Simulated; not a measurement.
# 3-layer 1T-SnS2 (AB) in a perpendicular field, part 3 of 3

What dipole does a perpendicular field induce in the 3-layer 1T-SnS2 (AB), and does the gap follow? A positive field points along +c.

Plane-wave DFT, PBE-D3(BJ), built-in PAW.

So far, gap along the path (eV): step 3 (atoms held, field 0, start network) 1.32; step 6 (field 0.1 V/Å) 1.13; step 7 (field -0.1 V/Å) 1.24; step 8 (field 0.2 V/Å) 0.894; step 9 (field -0.2 V/Å) 1.01.

## Step 10: Atoms held, field 0.3 V/Å

Input file input.yaml:

```yaml
crystal:
  lattice:
    - [3.6628580875, 0.0, 0.0]
    - [-1.8314290438, 3.1721281543, 0.0]
    - [0.0, 0.0, 33.4913514746]
  atoms:
    - { symbol: S, position: [0.6666666667, 0.3333333333, 0.2687260921] }
    - { symbol: Sn, position: [0.0, 0.0, 0.3130131268] }
    - { symbol: S, position: [0.3333333333, 0.6666666667, 0.3572173943] }
    - { symbol: S, position: [0.0, 0.0, 0.4460476974] }
    - { symbol: Sn, position: [0.3333333333, 0.6666666667, 0.4902497419] }
    - { symbol: S, position: [0.6666666667, 0.3333333333, 0.5345067962] }
    - { symbol: S, position: [0.6666666667, 0.3333333333, 0.642640098] }
    - { symbol: Sn, position: [0.0, 0.0, 0.6869436167] }
    - { symbol: S, position: [0.3333333333, 0.6666666667, 0.7312739079] }
kpoints:
  mp_grid: { grid: [18, 18, 1] }
  band_path:
    path: [[0, 0, 0], [0.5, 0, 0], [0.33333333, 0.33333333, 0], [0, 0, 0]]
    npoints: 16
hamiltonian:
  xc: pbe
  dispersion: d3bj
scf:
  occupations: { method: fermi_dirac, width: 0.02585 }
  convergence: { dr2_threshold: 1.0e-10 }
efield:
  axis: 3
  dipole_correction: true
  ramp_position: 0.9605
  ramp_width: 0.0789
  amplitude: 0.3
output:
  write_potential: true
  write_density: true
  volumetric_format: npy
```

The run is started by

```console
$ dft run input.yaml --threads 4 --pin off --max-ram 8192MiB --backend cpu --events-out ev --progress --plain --runs-dir out
```

Numbers of over 12 decimals in the logs are rounded to 6 here.

The program printed:

```text
[...]
Crystal: 9 atoms, lattice volume = 389.138 Å³
Basis set: ecut = 420 eV, 7563 PW (Γ)
Bands: 48, of which v1, the nominal top of the filled ones, is band 39 counted from 1 (38 counted from 0)
Symmetry: 6 space group operations
[...]
k-points: 37 of 324 (time reversal used)
[...]
k-point 0: bands = [... 35 lower, 0.0627, 0.0627, 0.4447, 0.4447, 2.0637, 2.7185, 3.1062, 3.5482, ... 5 higher]
  k-point 1: bands = [... 35 lower, -0.0643, -0.0277, 0.3119, 0.4853, 2.2414, 2.8280, 3.2334, 3.7448, ... 5 higher]
  k-point 2: bands = [... 35 lower, -0.0962, -0.0327, 0.0061, 0.5282, 2.5582, 2.9932, 3.4577, 4.1416, ... 5 higher]
  k-point 36: bands = [... 35 lower, -0.7077, -0.7034, -0.1074, -0.0216, 2.3944, 2.7049, 3.1809, 5.4915, ... 5 higher]
[key lines of the parts left out:]
SCF converged after 17 iterations
Free energy (F): -23490.893005 eV
Fermi energy:    0.870785 eV
Dipole field:    D = 0.130335 V/Å  (p = 0.280287 e·Å, saw-weighted, corrected)
```

The job ended after 45 s (4 threads of Arm Neoverse V1, shared host; peak memory 1.1 GiB).

The dipole is 0.280 e·Å, and the gap 0.644 eV.

## Step 11: Atoms held, field -0.3 V/Å

Edit input.yaml of step 10 so:

```diff
@@ -31,3 +31,3 @@
   ramp_width: 0.0789
-  amplitude: 0.3
+  amplitude: -0.3
 output:
```

The program printed:

```text
[...]
Crystal: 9 atoms, lattice volume = 389.138 Å³
Basis set: ecut = 420 eV, 7563 PW (Γ)
Bands: 48, of which v1, the nominal top of the filled ones, is band 39 counted from 1 (38 counted from 0)
Symmetry: 6 space group operations
[...]
k-points: 37 of 324 (time reversal used)
[...]
k-point 0: bands = [... 35 lower, 0.0808, 0.0808, 0.4078, 0.4078, 2.0909, 2.6327, 3.2624, 3.5377, ... 5 higher]
  k-point 1: bands = [... 35 lower, 0.0505, 0.1054, 0.2815, 0.4489, 2.2519, 2.7951, 3.3535, 3.7370, ... 5 higher]
  k-point 2: bands = [... 35 lower, -0.1143, 0.1314, 0.1437, 0.4935, 2.5383, 3.0793, 3.4891, 4.1379, ... 5 higher]
  k-point 36: bands = [... 35 lower, -0.5178, -0.4289, -0.2177, -0.0989, 2.3266, 2.8553, 3.1957, 5.6784, ... 5 higher]
[key lines of the parts left out:]
SCF converged after 17 iterations
Free energy (F): -23490.893076 eV
Fermi energy:    0.884978 eV
Dipole field:    D = -0.130468 V/Å  (p = -0.280573 e·Å, saw-weighted, corrected)
```

It took 46 s on 4 threads; peak memory 1.1 GiB; 3 min of CPU time.

The dipole is -0.281 e·Å, and the gap 0.739 eV.

## Step 12: Atoms held, field 0.4 V/Å

Edit input.yaml of step 11 so:

```diff
@@ -29,5 +29,5 @@
   dipole_correction: true
-  ramp_position: 0.9605
-  ramp_width: 0.0789
-  amplitude: -0.3
+  ramp_position: 0.9328
+  ramp_width: 0.1344
+  amplitude: 0.4
 output:
```

The program printed:

```text
[...]
Crystal: 9 atoms, lattice volume = 389.138 Å³
Basis set: ecut = 420 eV, 7563 PW (Γ)
Bands: 48, of which v1, the nominal top of the filled ones, is band 39 counted from 1 (38 counted from 0)
Symmetry: 6 space group operations
[...]
k-points: 37 of 324 (time reversal used)
[...]
k-point 0: bands = [... 35 lower, 0.1967, 0.1967, 0.5833, 0.5833, 1.9574, 2.6890, 3.2178, 3.4174, ... 5 higher]
  k-point 1: bands = [... 35 lower, -0.0179, 0.0856, 0.4498, 0.6234, 2.1304, 2.7963, 3.3519, 3.6134, ... 5 higher]
  k-point 2: bands = [... 35 lower, -0.0193, 0.0108, 0.0875, 0.6659, 2.4354, 2.9629, 3.5864, 4.0096, ... 5 higher]
  k-point 36: bands = [... 35 lower, -0.7356, -0.7172, 0.0360, 0.0871, 2.2612, 2.6781, 3.3175, 5.3950, ... 5 higher]
[key lines of the parts left out:]
SCF converged after 18 iterations
Free energy (F): -23490.925724 eV
Fermi energy:    0.881362 eV
Dipole field:    D = 0.174003 V/Å  (p = 0.374196 e·Å, saw-weighted, corrected)
```

It took 45 s on 4 threads; peak memory 1.1 GiB; 3 min of CPU time.

The dipole is 0.374 e·Å, and the gap 0.390 eV.

## Step 13: Single point, field -0.4 V/Å

Edit input.yaml of step 12 so:

```diff
@@ -31,3 +31,3 @@
   ramp_width: 0.1344
-  amplitude: 0.4
+  amplitude: -0.4
 output:
```

The program printed:

```text
[...]
Crystal: 9 atoms, lattice volume = 389.138 Å³
Basis set: ecut = 420 eV, 7563 PW (Γ)
Bands: 48, of which v1, the nominal top of the filled ones, is band 39 counted from 1 (38 counted from 0)
Symmetry: 6 space group operations
[...]
k-points: 37 of 324 (time reversal used)
[...]
k-point 0: bands = [... 35 lower, 0.1644, 0.1644, 0.5389, 0.5389, 1.9650, 2.6685, 3.3587, 3.4009, ... 5 higher]
  k-point 1: bands = [... 35 lower, 0.1361, 0.1364, 0.4100, 0.5792, 2.1225, 2.8298, 3.4573, 3.5970, ... 5 higher]
  k-point 2: bands = [... 35 lower, 0.0144, 0.1677, 0.2215, 0.6228, 2.4033, 3.1066, 3.6059, 3.9962, ... 5 higher]
  k-point 36: bands = [... 35 lower, -0.4897, -0.4261, -0.0944, 0.0259, 2.1858, 2.8773, 3.3245, 5.5681, ... 5 higher]
[key lines of the parts left out:]
SCF converged after 17 iterations
Free energy (F): -23490.925827 eV
Fermi energy:    0.880206 eV
Dipole field:    D = -0.174151 V/Å  (p = -0.374513 e·Å, saw-weighted, corrected)
```

It took 46 s on 4 threads; peak memory 1.1 GiB; 3 min of CPU time.

The dipole is -0.375 e·Å, and the gap 0.472 eV.

## Step 14: Response, atoms held

This step: plane-wave DFT, PBE-D3(BJ), built-in PAW; response to a field along the normal, atoms held.

The dipoles give the slope, and the difference of two potentials shows where the field is screened.

This step gave:

```yaml
equivalent_conductor_thickness_p_eps_0ae: 14.54 Å
distance_between_the_outer_atoms: 15.49 Å
```

Dipole of the cell against applied field:

```csv
applied field (V/Å),dipole of the cell (e·Å)
-0.400,-0.375
-0.300,-0.281
-0.200,-0.187
-0.100,-0.0935
-0.050,-0.0468
0.000,-1.1e-4
0.050,0.0466
0.100,0.0933
0.200,0.187
0.300,0.280
0.400,0.374
```

Local field over the applied field, running mean. From the potentials at -0.05 and 0.05 V/Å; running mean over 2.8 Å. Local field over applied field against z:

z (Å), local field over applied field and a bar:
```
        5      0.997 ##############################
        6      0.970 #############################
        7      0.819 ########################
        8      0.512 ##############
        9      0.216 #####
       10      0.076 #
       11      0.076 
       12      0.183 ####
       13      0.309 ########
       14      0.301 ########
       15      0.167 ###
       16      0.067 
       17      0.076 #
       18      0.213 #####
       19      0.437 ############
       20      0.491 ##############
       21      0.310 ########
       22      0.118 ##
       23      0.060 
       24      0.126 ##
       25      0.351 #########
       26      0.677 ####################
       27      0.921 ###########################
       28      0.990 ##############################
       29      0.999 ##############################
```

The induced electron density oscillates, so the rows of the table below give means over windows of 2.98 Å about each position, cut where the curve ends. Its maxima inside the range that stand out by 2 % of the span (Å: e/Å³ per V/Å): 8.0: 0.00356, 11.0: 0.00102, 14.1: 0.00246, 17.0: 9.3e-4, 20.7: 0.00325, 23.5: 9.8e-4. Its minima: 10.0: -1.0e-3, 12.8: -0.00243, 15.9: -9.3e-4, 18.8: -0.00324, 22.5: -9.8e-4, 25.5: -0.00358.

Electrons, planar mean, per unit field. The induced electron density by z; means over each step:

```csv
z (Å),induced electron density (e/Å³ per V/Å)
5.51,1.4e-4
8.49,0.00158
11.47,-6.5e-4
14.45,6.5e-4
17.43,-7.7e-4
20.41,8.5e-4
23.39,-3.0e-4
26.37,-0.00150
```

The smaller of the gaps on the path and on the k-mesh, counted as 0 under 0.03 eV. Table of gap by applied field:

```csv
applied field (V/Å),gap (eV)
-0.400,0.472
-0.300,0.740
-0.200,1.01
-0.100,1.24
-0.050,1.31
0.000,1.32
0.050,1.25
0.100,1.13
0.200,0.894
0.300,0.644
0.400,0.390
```

By hand: between -0.05 and 0.05 V/Å the dipole changes by 0.09336 e·Å, a slope of 0.9336 e·Å²/V. A perfect conductor of thickness t has p = ε₀AEt, so t = 180.95 × 0.9336 / 11.619 = 14.54 Å (e/ε₀ = 180.95 V·Å, A in Å²).

The induced dipole is that of a conductor 14.54 Å thick.

## Step 15: Summary of results

```yaml
gap_without_field: 1.32 eV
ionisation_energy_upper_face: 6.74 eV
electron_affinity_upper_face: 5.41 eV
equivalent_conductor_thickness_atoms_held: 14.5 Å
```

The induced dipole equals that of a perfect conductor 14.54 Å thick, while the outer atoms lie 15.49 Å apart; an out-of-plane ε follows only once a thickness t is chosen, by 1 − 1/ε = 14.54 Å / t. The gap goes from 1.32 eV to 0.47 eV at -0.4 V/Å. With the field reversed the gap is 0.39 eV at 0.4 V/Å. Semilocal functionals give gaps that are too small, and excitons are not included. Atoms moved by up to 2.1 Å in the relaxation, so the end structure is to be read from its coordinates and not from the name. Spin-orbit coupling is left out, which matters for the bands of elements this heavy.

[Logs are printed without paths, hosts, clocks, repeated set-up lines and the standing remarks that a program may print on its own settings, such as how far it seeks lower states.]

[Hosts, paths, dates, database ids (printed as entryN), source tags and the programs' standing remarks are cut or masked in the printed files.]

[Maps of the electrostatic potential energy from the program leave out the sawtooth potential of an applied field or a dipole correction, so their vacuum need not be flat; planar profiles and work functions include it.]
